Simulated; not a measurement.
# Ir(100) / 5.0 Å vacuum / Pt(100): current against voltage

How does Ir(100) / 5.0 Å vacuum / Pt(100) conduct as the bias rises, and where does the voltage fall?

Method: plane-wave DFT, LDA, PAW files; density and current solved under bias between two reservoirs (Landauer), atoms on ideal sites; PAW set soft_1, in the first sound run; inputs show where later runs differ.

## (1) The starting structure

The cell holds 25 atoms: 13 Ir and 12 Pt. Cell: a = 2.715 Å, b = 2.715 Å, c = 64.542 Å, α = 90.0°, β = 90.0°, γ = 90.0°. It derives from Ir and Pt. Regions: left lead, 13 atoms (13 Ir); right lead, 12 atoms (12 Pt). Vacuum lies along c.

## (2) The bias sweep

The density is solved on a 7×7 mesh with one point along the slab's normal, since vacuum closes the cell; the transmission takes a finer 16×16 mesh, because tunnelling weighs small parts of the zone. The current is taken at 300 K, and the energy step of 0.036 eV resolves that Fermi function; the density is filled with the wider smearing of 0.1 eV, which the coarser mesh needs. The outer part of each lead acts as a reservoir. Both signs of the bias are run because the two electrodes differ.

input.yaml

```yaml
crystal:
  lattice:
    - [2.7148657757, 0.0, 0.0]
    - [0.0, 2.7148657757, 0.0]
    - [0.0, 0.0, 64.542088055]
  atoms:
    - { symbol: Ir, position: [0.0, 0.0, 0.108456361] }
    - { symbol: Ir, position: [0.5, 0.5, 0.1381997433] }
    - { symbol: Ir, position: [0.0, 0.0, 0.1679431256] }
    - { symbol: Ir, position: [0.5, 0.5, 0.1976865079] }
    - { symbol: Ir, position: [0.0, 0.0, 0.2274298902] }
    - { symbol: Ir, position: [0.5, 0.5, 0.2571732725] }
    - { symbol: Ir, position: [0.0, 0.0, 0.2869166548] }
    - { symbol: Ir, position: [0.5, 0.5, 0.3166600371] }
    - { symbol: Ir, position: [0.0, 0.0, 0.3464034194] }
    - { symbol: Ir, position: [0.5, 0.5, 0.3761468017] }
    - { symbol: Ir, position: [0.0, 0.0, 0.4058901841] }
    - { symbol: Ir, position: [0.5, 0.5, 0.4356335664] }
    - { symbol: Ir, position: [0.0, 0.0, 0.4653769487] }
    - { symbol: Pt, position: [0.0, 0.0, 0.5428457779] }
    - { symbol: Pt, position: [0.5, 0.5, 0.5745455835] }
    - { symbol: Pt, position: [0.0, 0.0, 0.606245389] }
    - { symbol: Pt, position: [0.5, 0.5, 0.6379451946] }
    - { symbol: Pt, position: [0.0, 0.0, 0.6696450002] }
    - { symbol: Pt, position: [0.5, 0.5, 0.7013448057] }
    - { symbol: Pt, position: [0.0, 0.0, 0.7330446113] }
    - { symbol: Pt, position: [0.5, 0.5, 0.7647444168] }
    - { symbol: Pt, position: [0.0, 0.0, 0.7964442224] }
    - { symbol: Pt, position: [0.5, 0.5, 0.8281440279] }
    - { symbol: Pt, position: [0.0, 0.0, 0.8598438335] }
    - { symbol: Pt, position: [0.5, 0.5, 0.891543639] }
kpoints:
  mp_grid: { grid: [7, 7, 1] }
hamiltonian:
  xc: lda
  pseudopotentials: { kind: paw, paw: { folder: soft_1 }, xc_functional: pbe }
scf:
  occupations: { method: fermi_dirac, width: 0.1 }
  max_iter: 80
output:
  current_voltage:
    leads: [[5, 7], [18, 20]]
    bias: [0.5, -0.5, 1.0, -1.0]
    kmesh: [16, 16]
    de: 0.036
    electrode_ends: [12, 13]
  write_potential: true
  write_density: true
  volumetric_format: npy
  elf: true
```

Run with:

```console
dft run input.yaml --threads 4 --pin off --max-ram 15360MiB --backend cpu --events-out ev --progress --plain --runs-dir out
```

Numbers of over 12 decimals in the logs are rounded to 6 here.

Output:

```text
Engine: dft, aarch64-unknown-linux-gnu
Pseudopotentials: kind: paw
Pseudopotential: Ir, paw, valence charge 17, recommended cutoff 420 eV (normal), soft_1/Ir.paw
Pseudopotential: Pt, paw, valence charge 18, recommended cutoff 420 eV (normal), soft_1/Pt.paw
Functional definition: SPW92
  exchange = slater_x
  correlation = pw_c
Crystal: 25 atoms, lattice volume = 475.707 Å³
Basis set: ecut = 420 eV, 9475 PW (Γ)
Bands: 263, of which v1, the nominal top of the filled ones, is band 219 counted from 1 (218 counted from 0)
Symmetry: 8 space group operations
Space group: P4mm (ITA 99), of the structure as read, at distance tolerance 7.8e-5 Å
k-points: 10 of 49
Non-local potential: Ir, projectors of the file, l = 0: 3, l = 1: 2, l = 2: 2, l = 3: 1
Non-local potential: Pt, projectors of the file, l = 0: 3, l = 1: 2, l = 2: 2, l = 3: 1
PAW form: soft (Blöchl's): semilocal exchange-correlation on the pseudo side does not see the compensation charge
PAW frozen core: Ir, regenerated for the run's functional, and the local potential with it (the file was generated under x = pbe(κ = 0.804, μ = 0.219515), c = pbe(β = 0.066725))
PAW frozen core: Pt, regenerated for the run's functional, and the local potential with it (the file was generated under x = pbe(κ = 0.804, μ = 0.219515), c = pbe(β = 0.066725))
PAW one-centre angular grid: Ir, 590 points (default); XC on 64 Gauss nodes
PAW one-centre angular grid: Pt, 590 points (default); XC on 64 Gauss nodes
Initial wavefunctions: pseudopotential atomic-orbital guess
Functional: x = slater, c = lda
SCF iter   1: F=—  HF=-298611.974691 eV  |F-HF|=—  |Δ(HF+E_count)|=         —  Δρ=1.52e-1  dr2=2.22e4  ethr=3.10e-3  ⟨swp⟩=6.9  Hψ=10272  notcnv=0  defer=55
preconditioner: auto → LDOS  [metal: Δε(μ)=0.025 eV  Ē_g=7.518 eV  σ=0.100 eV  W_gap=0.06  n_scr=170 (ndim 8)  ℏωp=26.2 eV  f_vac=0.203  D(μ)=31.62/eV (n_scr^D=374)  β→1.0]
SCF iter   2: F=—  HF=-298598.274834 eV  |F-HF|=—  |Δ(HF+E_count)|=    1.37e1  Δρ=9.07e-2  dr2=1.10e3  ethr=3.10e-3  ⟨swp⟩=3.0  Hψ=6724  notcnv=0  defer=139
SCF iter   3: F=—  HF=-298589.928704 eV  |F-HF|=—  |Δ(HF+E_count)|=    8.35e0  Δρ=1.36e-2  dr2=8.29e1  ethr=3.10e-3  ⟨swp⟩=2.8  Hψ=5656  notcnv=0  defer=162
SCF iter   4: F=—  HF=-298589.558109 eV  |F-HF|=—  |Δ(HF+E_count)|=   3.71e-1  Δρ=4.71e-3  dr2=3.73e0  ethr=3.10e-3  ⟨swp⟩=2.0  Hψ=3598  notcnv=0  defer=153
SCF iter   5: F=—  HF=-298589.537844 eV  |F-HF|=—  |Δ(HF+E_count)|=   2.03e-2  Δρ=1.80e-3  dr2=2.09e-1  ethr=8.54e-4  ⟨swp⟩=2.0  Hψ=3480  notcnv=0  defer=153
SCF iter   6: F=—  HF=-298589.530733 eV  |F-HF|=—  |Δ(HF+E_count)|=   7.11e-3  Δρ=6.93e-4  dr2=4.84e-2  ethr=4.79e-5  ⟨swp⟩=1.8  Hψ=3311  notcnv=0  defer=153
SCF iter   7: F=—  HF=-298589.530656 eV  |F-HF|=—  |Δ(HF+E_count)|=   7.68e-5  Δρ=3.29e-4  dr2=4.72e-3  ethr=1.11e-5  ⟨swp⟩=1.1  Hψ=2615  notcnv=0  defer=153
SCF iter   8: F=—  HF=-298589.530634 eV  |F-HF|=—  |Δ(HF+E_count)|=   2.20e-5  Δρ=1.11e-4  dr2=2.95e-4  ethr=1.08e-6  ⟨swp⟩=1.6  Hψ=2710  notcnv=0  defer=153
SCF iter   9: F=—  HF=-298589.530610 eV  |F-HF|=—  |Δ(HF+E_count)|=   2.43e-5  Δρ=4.22e-5  dr2=6.78e-5  ethr=6.75e-8  ⟨swp⟩=2.3  Hψ=3979  notcnv=0  defer=153
SCF iter  10: F=—  HF=-298589.531811 eV  |F-HF|=—  |Δ(HF+E_count)|=   1.20e-3  Δρ=1.97e-5  dr2=7.77e-6  ethr=1.55e-8  ⟨swp⟩=2.2  Hψ=3748  notcnv=0  defer=153
SCF iter  11: F=—  HF=-298589.531811 eV  |F-HF|=—  |Δ(HF+E_count)|=   5.42e-7  Δρ=1.09e-5  dr2=1.40e-6  ethr=1.78e-9  ⟨swp⟩=2.8  Hψ=4123  notcnv=0  defer=153
SCF iter  12: F=—  HF=-298589.531811 eV  |F-HF|=—  |Δ(HF+E_count)|=   9.60e-8  Δρ=5.02e-6  dr2=5.31e-7  ethr=3.20e-10  ⟨swp⟩=2.3  Hψ=3787  notcnv=0  defer=153
SCF iter  13: F=-298589.531811 eV  HF=-298589.531811 eV  |F-HF|=4.92e-8  |Δ(HF+E_count)|=   3.03e-8  Δρ=1.54e-6  dr2=5.15e-8  ethr=2.29e-11  ⟨swp⟩=11.5  Hψ=10175  notcnv=0
SCF 1 converged in 13 iterations: F = -298589.531811 eV  dr2 = 5.15e-8
  greatest PAW one-centre occupation: 1.000 electrons in one spin orbital (limit 2), on the Ir atom at site 11 (counted from 0), in its partial waves of l = 0
bias +0 V, iteration  1: dr2 5.07e-1 eV, mean Fermi level 17.1714 eV
bias +0 V, iteration  2: dr2 1.71e-2 eV, mean Fermi level 17.1722 eV
bias +0 V, iteration  3: dr2 4.65e-3 eV, mean Fermi level 17.1726 eV
bias +0 V, iteration  4: dr2 1.06e-3 eV, mean Fermi level 17.1727 eV
bias +0 V, iteration  5: dr2 1.56e-4 eV, mean Fermi level 17.1727 eV
bias +0 V, iteration  6: dr2 4.01e-5 eV, mean Fermi level 17.1727 eV
bias +0 V, iteration  7: dr2 4.76e-6 eV, mean Fermi level 17.1727 eV
bias +0 V, iteration  8: dr2 1.32e-6 eV, mean Fermi level 17.1727 eV
bias +0 V, iteration  9: dr2 1.60e-7 eV, mean Fermi level 17.1727 eV
bias +0 V, iteration 10: dr2 3.03e-8 eV, mean Fermi level 17.1727 eV
bias +0.5 V, iteration  1: dr2 1.32e3 eV, mean Fermi level 17.2473 eV
bias +0.5 V, iteration  2: dr2 7.15e1 eV, mean Fermi level 17.1990 eV
bias +0.5 V, iteration  3: dr2 1.24e0 eV, mean Fermi level 17.1754 eV
bias +0.5 V, iteration  4: dr2 2.66e-2 eV, mean Fermi level 17.1736 eV
bias +0.5 V, iteration  5: dr2 7.54e-4 eV, mean Fermi level 17.1733 eV
bias +0.5 V, iteration  6: dr2 2.02e-4 eV, mean Fermi level 17.1732 eV
bias +0.5 V, iteration  7: dr2 7.62e-5 eV, mean Fermi level 17.1736 eV
bias +0.5 V, iteration  8: dr2 1.04e-5 eV, mean Fermi level 17.1734 eV
bias +0.5 V, iteration  9: dr2 2.00e-6 eV, mean Fermi level 17.1733 eV
bias +0.5 V, iteration 10: dr2 2.63e-7 eV, mean Fermi level 17.1733 eV
bias +0.5 V, iteration 11: dr2 1.73e-8 eV, mean Fermi level 17.1733 eV
bias -0.5 V, iteration  1: dr2 5.98e-2 eV, mean Fermi level 17.1730 eV
bias -0.5 V, iteration  2: dr2 6.03e-3 eV, mean Fermi level 17.1742 eV
bias -0.5 V, iteration  3: dr2 4.02e-4 eV, mean Fermi level 17.1741 eV
bias -0.5 V, iteration  4: dr2 7.47e-6 eV, mean Fermi level 17.1743 eV
bias -0.5 V, iteration  5: dr2 2.48e-6 eV, mean Fermi level 17.1742 eV
bias -0.5 V, iteration  6: dr2 2.72e-7 eV, mean Fermi level 17.1743 eV
bias -0.5 V, iteration  7: dr2 9.04e-8 eV, mean Fermi level 17.1743 eV
bias +1 V, iteration  1: dr2 2.02e-1 eV, mean Fermi level 17.1728 eV
bias +1 V, iteration  2: dr2 4.74e-2 eV, mean Fermi level 17.1718 eV
bias +1 V, iteration  3: dr2 8.26e-2 eV, mean Fermi level 17.1729 eV
bias +1 V, iteration  4: dr2 5.07e-3 eV, mean Fermi level 17.1731 eV
bias +1 V, iteration  5: dr2 1.14e-3 eV, mean Fermi level 17.1729 eV
bias +1 V, iteration  6: dr2 2.91e-3 eV, mean Fermi level 17.1729 eV
bias +1 V, iteration  7: dr2 1.14e-4 eV, mean Fermi level 17.1728 eV
bias +1 V, iteration  8: dr2 7.35e-6 eV, mean Fermi level 17.1728 eV
bias +1 V, iteration  9: dr2 1.07e-6 eV, mean Fermi level 17.1728 eV
bias +1 V, iteration 10: dr2 1.44e-7 eV, mean Fermi level 17.1728 eV
bias +1 V, iteration 11: dr2 1.05e-8 eV, mean Fermi level 17.1728 eV
bias -1 V, iteration  1: dr2 5.86e-1 eV, mean Fermi level 17.1766 eV
bias -1 V, iteration  2: dr2 1.26e-1 eV, mean Fermi level 17.1779 eV
bias -1 V, iteration  3: dr2 1.43e-2 eV, mean Fermi level 17.1775 eV
bias -1 V, iteration  4: dr2 9.18e-4 eV, mean Fermi level 17.1778 eV
bias -1 V, iteration  5: dr2 7.50e-5 eV, mean Fermi level 17.1777 eV
bias -1 V, iteration  6: dr2 1.08e-5 eV, mean Fermi level 17.1776 eV
bias -1 V, iteration  7: dr2 4.75e-6 eV, mean Fermi level 17.1777 eV
bias -1 V, iteration  8: dr2 6.74e-7 eV, mean Fermi level 17.1777 eV
bias -1 V, iteration  9: dr2 1.95e-7 eV, mean Fermi level 17.1777 eV
bias -1 V, iteration 10: dr2 8.69e-9 eV, mean Fermi level 17.1777 eV
transmission: 189 of 1890 steps passed
transmission: 378 of 1890 steps passed
[...]
transmission: 1890 of 1890 steps passed
WARN: The output density's exchange-correlation potential varies sharply where the density is thin. Do not read a vacuum level from v_tot or v_xc, or from such a field of the output density. On a cell that repeats whose density bears no net charge and no dipole along the vacuum's axis use v_es (v_loc + v_h of the components); under efield.dipole_correction with no amplitude use v_es + v_field, which holds any externa [...]
SCF converged after 13 iterations
Free energy (F): -298589.531811 eV
Harris-Foulkes:  -298589.531811 eV  (|F-HF|=4.92e-8)
Internal energy: -298588.495462 eV  (E = F + TS)
E sigma→0 (E₀):  -298589.013637 eV
Entropy (-TS):   -1.036348 eV (-41.454 meV/atom)
Fermi energy:    17.168453 eV
--- Per-component energies (eV) ---
  E_band       = -5820.319560
  E_kinetic    = 14185.927232
  E_local      = -746063.863906  (includes V_loc(G=0)·N_el)
  E_nonlocal   = 5093.142360
  E_hartree    = 367579.624409
  E_xc         = -5746.016491
  E_vxc        = -6583.399701  (∫ρ·V_xc dr)
  E_paw        = -227405.606879  (= ΣΔE_a)
  E_vpaw       = -7611.394319  (= ΣTr[D̂ρ^β])
  E_aug_tail   = 0.017603  (compensation charges beyond the density's cutoff)
  E_ewald      = 293757.361430
  E_core_change = 10.918778  (= ΣΔE_core)
  E_smearing   = -1.036348  (= −TS)
  E_closure    = 0.000000  (closes the sum)
  Σ components = -298589.531811   (vs F -298589.531811, Δ=0.00e0)
--- Band table (eV; the first three rows and the last of 10) ---
  k-point 0: bands = [... 215 lower, 16.7693, 16.7759, 16.8043, 16.8043, 16.8724, 16.9374, 17.0828, 17.1225, ... 40 higher]
  k-point 1: bands = [... 215 lower, 16.4022, 16.4156, 16.5049, 16.5404, 16.7477, 16.7496, 16.7652, 16.7923, ... 40 higher]
  k-point 2: bands = [... 215 lower, 16.5418, 16.6052, 16.6916, 16.6979, 16.7467, 16.7856, 16.8031, 16.9560, ... 40 higher]
  k-point 9: bands = [... 215 lower, 18.1510, 18.1519, 18.1594, 18.1676, 18.1871, 18.2223, 18.3070, 18.3992, ... 40 higher]
--- Current–voltage curve ---
  leads      : [5, 7] from 7.00 to 30.04 and [18, 20] from 35.04 to 57.54 Å, reservoirs outside 21.66 and 43.22
  electrodes : end at 30.04 and 35.04 Å
  density    : 285 bands, filled at a thermal energy of 1.000e-1 eV; current at 300 K
  bias (V)   current (A)   every other point   every other energy   edges, levels   drop (V)   electrons moved   misfit (meV)   iterations
        +0      0.0000e0            0.0000e0             0.0000e0        0.0000e0     +0.000            0.00e0           65.1   10
      +0.5     2.6296e-6           2.7866e-6            2.6321e-6       9.6523e-9     +0.485           7.93e-3           66.0   11
      -0.5    -3.1534e-6          -2.2981e-6           -3.1618e-6       3.1612e-8     -0.485          -8.15e-3           65.5   7
        +1     5.4631e-6           5.7532e-6            5.4707e-6       1.7031e-8     +0.966           1.52e-2           66.8   11
        -1    -6.1887e-6          -5.4828e-6           -6.1711e-6       2.1639e-7     -0.970          -1.64e-2           65.6   10
  At 0 V the conductance is 4.9859e-6 S, 6.7647e13 S/m².
```

Run time: 26 min. Hardware: 4 threads of Arm Neoverse V1, shared host; peak memory 3.6 GiB; 83 min of CPU time.

Numbers from this step:

* free energy: -298589.5318 eV
* energy at zero smearing: -298589.0136 eV
* Fermi energy: 17.17 eV
* conductance at 0 V: 6.76e13 S/m²
* conductance at 0 V per cell: 0.06435 G₀
* current at 0.5 V: 2.63e-6 A
* voltage drop at 0.5 V: 0.4850 V
* current at -0.5 V: -3.15e-6 A
* voltage drop at -0.5 V: -0.4852 V
* current at 1 V: 5.46e-6 A
* voltage drop at 1 V: 0.9661 V
* current at -1 V: -6.19e-6 A
* voltage drop at -1 V: -0.9703 V
* cell area: 7.370 Å²
* I/V at the lowest positive bias, per cell: 0.06788 G₀

Cell area 7.370 Å². Table of current through one cell, I by bias:

```csv
bias (V),"current through one cell, I (μA)"
-1.000,-6.19
-0.500,-3.15
0.000,0
0.500,2.63
1.000,5.46
```

Curves for up to five of the biases; the window between the two Fermi levels is ±V/2. The transmission per spin, zone mean by energy, zero at the mean Fermi level; read off at these points:

```
energy (eV)     0 V   0.5 V  -0.5 V     1 V    -1 V
     -0.792       -       -       -  0.0555  0.0906
     -0.684       -       -       -  0.0668   0.101
     -0.576       -       -       -  0.0728   0.105
     -0.468       -  0.0973   0.115  0.0913  0.0866
     -0.324       -  0.0780  0.0944  0.0637   0.103
     -0.216  0.0942  0.0701  0.0806  0.0880  0.0945
     -0.108  0.0881  0.0654  0.0940  0.0713  0.0822
      0.000  0.0609  0.0662  0.0796  0.0632  0.0703
      0.108  0.0624  0.0766  0.0808  0.0663  0.0847
      0.216  0.0576  0.0544  0.0657  0.0577  0.0776
      0.324       -  0.0557  0.0582  0.0862  0.0632
      0.468       -  0.0573  0.0506  0.0536  0.0542
      0.576       -       -       -  0.0582  0.0517
      0.684       -       -       -  0.0596  0.0493
      0.792       -       -       -  0.0629  0.0496
```

The open channels of the leads at 0 V, zone mean by energy, zero at the Fermi level:

```
energy (eV)  channels left  channels right
     -0.288           1.77            2.42
     -0.252           1.91            2.34
     -0.216           1.86            2.34
     -0.180           1.98            2.34
     -0.144              2            2.26
     -0.108           2.02            2.16
     -0.072           2.14            2.09
     -0.036           2.09            2.09
      0.000           2.06            1.95
      0.036           2.09            1.90
      0.072           2.12            1.69
      0.108           2.06            1.63
      0.144           2.03            1.29
      0.180           2.02            1.13
      0.216           2.12           0.996
      0.252           2.12            1.07
      0.288           1.98           0.965
```

The Hartree potential energy less that at 0 V, planar mean by z:

```
z (Å)  0.5 V (eV)  -0.5 V (eV)  1 V (eV)  -1 V (eV)
  2.5       0.115       -0.119     0.233     -0.231
  5.0       0.226       -0.227     0.452     -0.450
  7.5       0.250       -0.248     0.499     -0.494
 10.0       0.250       -0.248     0.499     -0.493
 12.5       0.250       -0.247     0.498     -0.492
 15.0       0.248       -0.245     0.495     -0.488
 17.5       0.245       -0.242     0.488     -0.480
 20.0       0.243       -0.239     0.482     -0.476
 22.5       0.239       -0.240     0.471     -0.480
 25.0       0.236       -0.237     0.468     -0.477
 27.5       0.229       -0.235     0.456     -0.476
 30.0       0.230       -0.236     0.461     -0.479
 32.5     0.00824     -0.00600    0.0163    -0.0327
 35.0      -0.245        0.244    -0.493      0.487
 37.5      -0.246        0.246    -0.492      0.490
 40.0      -0.244        0.246    -0.488      0.492
 42.5      -0.244        0.246    -0.488      0.491
 45.0      -0.246        0.247    -0.494      0.494
 47.5      -0.247        0.249    -0.495      0.500
 50.0      -0.248        0.250    -0.496      0.501
 52.5      -0.248        0.251    -0.498      0.503
 55.0      -0.249        0.252    -0.499      0.505
 57.5      -0.249        0.252    -0.500      0.505
 60.0      -0.210        0.205    -0.409      0.413
 62.5     -0.0966       0.0909    -0.183      0.186
```

ELF in the ca plane at fractional y = 0.000, with atoms of Ir and Pt within 0.2 Å of it. It is the smooth field of the valence electrons, not physical close to the nuclei.

Values, 5 rows by 16 columns, each cell a mean:
```
0.24 0.50 0.47 0.22 0.27 0.53 0.45 0.15 0.04 0.27 0.55 0.43 0.17 0.22 0.52 0.45
0.30 0.32 0.31 0.30 0.28 0.35 0.32 0.13 0.03 0.21 0.35 0.27 0.24 0.24 0.32 0.29
0.32 0.31 0.30 0.32 0.29 0.30 0.35 0.14 0.03 0.20 0.30 0.23 0.27 0.25 0.27 0.25
0.28 0.39 0.36 0.27 0.28 0.43 0.35 0.13 0.03 0.23 0.43 0.33 0.22 0.23 0.40 0.34
0.23 0.52 0.50 0.20 0.28 0.52 0.49 0.15 0.04 0.29 0.57 0.46 0.16 0.22 0.56 0.49
```
Columns run along c (16.0 Å, from fractional 0.38 to 0.63 of the cell), rows up along a (2.7 Å). Atoms in or near the plane, at fractional coordinates: Ir at (0.41, 0.00), Ir at (0.47, 0.00), Pt at (0.54, 0.00), Pt at (0.61, 0.00).

Electrostatic potential energy in the ca plane at fractional y = 0.000, with atoms of Ir and Pt within 0.2 Å of it. With pseudopotentials it is smooth inside the atoms' cores, unlike the true potential.

Ten even steps from '0' (-57 eV) to '9' (23 eV), each cell a mean:
```
99730015899996100379999999851004899999610027
99863247999997422589999999973236899999842258
99987678999998767899999999997678999999986789
89998899998999988999999999999899999999998999
99988889999999888999999999998889999999988889
99874458999998644789999999985457999999864468
99841026899996201479999999962014899999720137
99720005899985100279999999840003899999510027
```
Columns run along c (16.0 Å, from fractional 0.38 to 0.63 of the cell; values clipped at the 3rd and 97th percentile), rows up along a (2.7 Å). Atoms in or near the plane, at fractional coordinates: Ir at (0.41, 0.00), Ir at (0.47, 0.00), Pt at (0.54, 0.00), Pt at (0.61, 0.00).

Valence density in the ca plane at fractional y = 0.000, with atoms of Ir and Pt within 0.2 Å of it. It is the smooth field of the valence electrons, not physical close to the nuclei.

Ten even steps from '0' (0 e/Å³) to '9' (11 e/Å³), each cell a mean:
```
00036751000001477300000000016872000000158740
00013420000000233100000000002431000000024310
00000100000000010000000000000100000000001000
00000000000000000000000000000000000000000000
00000000000000000000000000000000000000000000
00001210000000122000000000001210000000012210
00025641000001365200000000014752000000036630
00037862000001588400000000027983000000169941
```
Columns run along c (16.0 Å, from fractional 0.38 to 0.63 of the cell), rows up along a (2.7 Å). Atoms in or near the plane, at fractional coordinates: Ir at (0.41, 0.00), Ir at (0.47, 0.00), Pt at (0.54, 0.00), Pt at (0.61, 0.00).

The biased cycles converged, and the potential of a lead differs from one period to the next by at most 67 meV, more than the few hundredths of an eV wanted.

By hand: at 1 V the transmission averages 0.0696 per spin between −V/2 and V/2, so I ≈ G0 T V = 7.748×10⁻⁵ S × 0.0696 × 1 V = 5.4e-6 A, against 5.5e-6 A from the program's sum.

## (3) Slope of the curve

This step: plane-wave DFT, LDA, PAW files; density and current solved under bias between two reservoirs (Landauer), differences of the sweep; PAW set soft_1.

Table of dI/dV by differences by bias:

```
bias (V)  dI/dV by differences (G0 a cell)
  -0.750                            0.0783
  -0.250                            0.0814
   0.250                            0.0679
   0.750                            0.0731
```

Rectification, by row:

| \|V\| (V) | I(+V) / \|I(-V)\| |
| --- | --- |
| 0.5 | 0.8339 |
| 1 | 0.8828 |

(Continued in part 2 of 2.)

[Logs are printed without paths, hosts, clocks, repeated set-up lines and the standing remarks that a program may print on its own settings, such as how far it seeks lower states.]

[Hosts, paths, dates, database ids (printed as entryN), source tags and the programs' standing remarks are cut or masked in the printed files.]
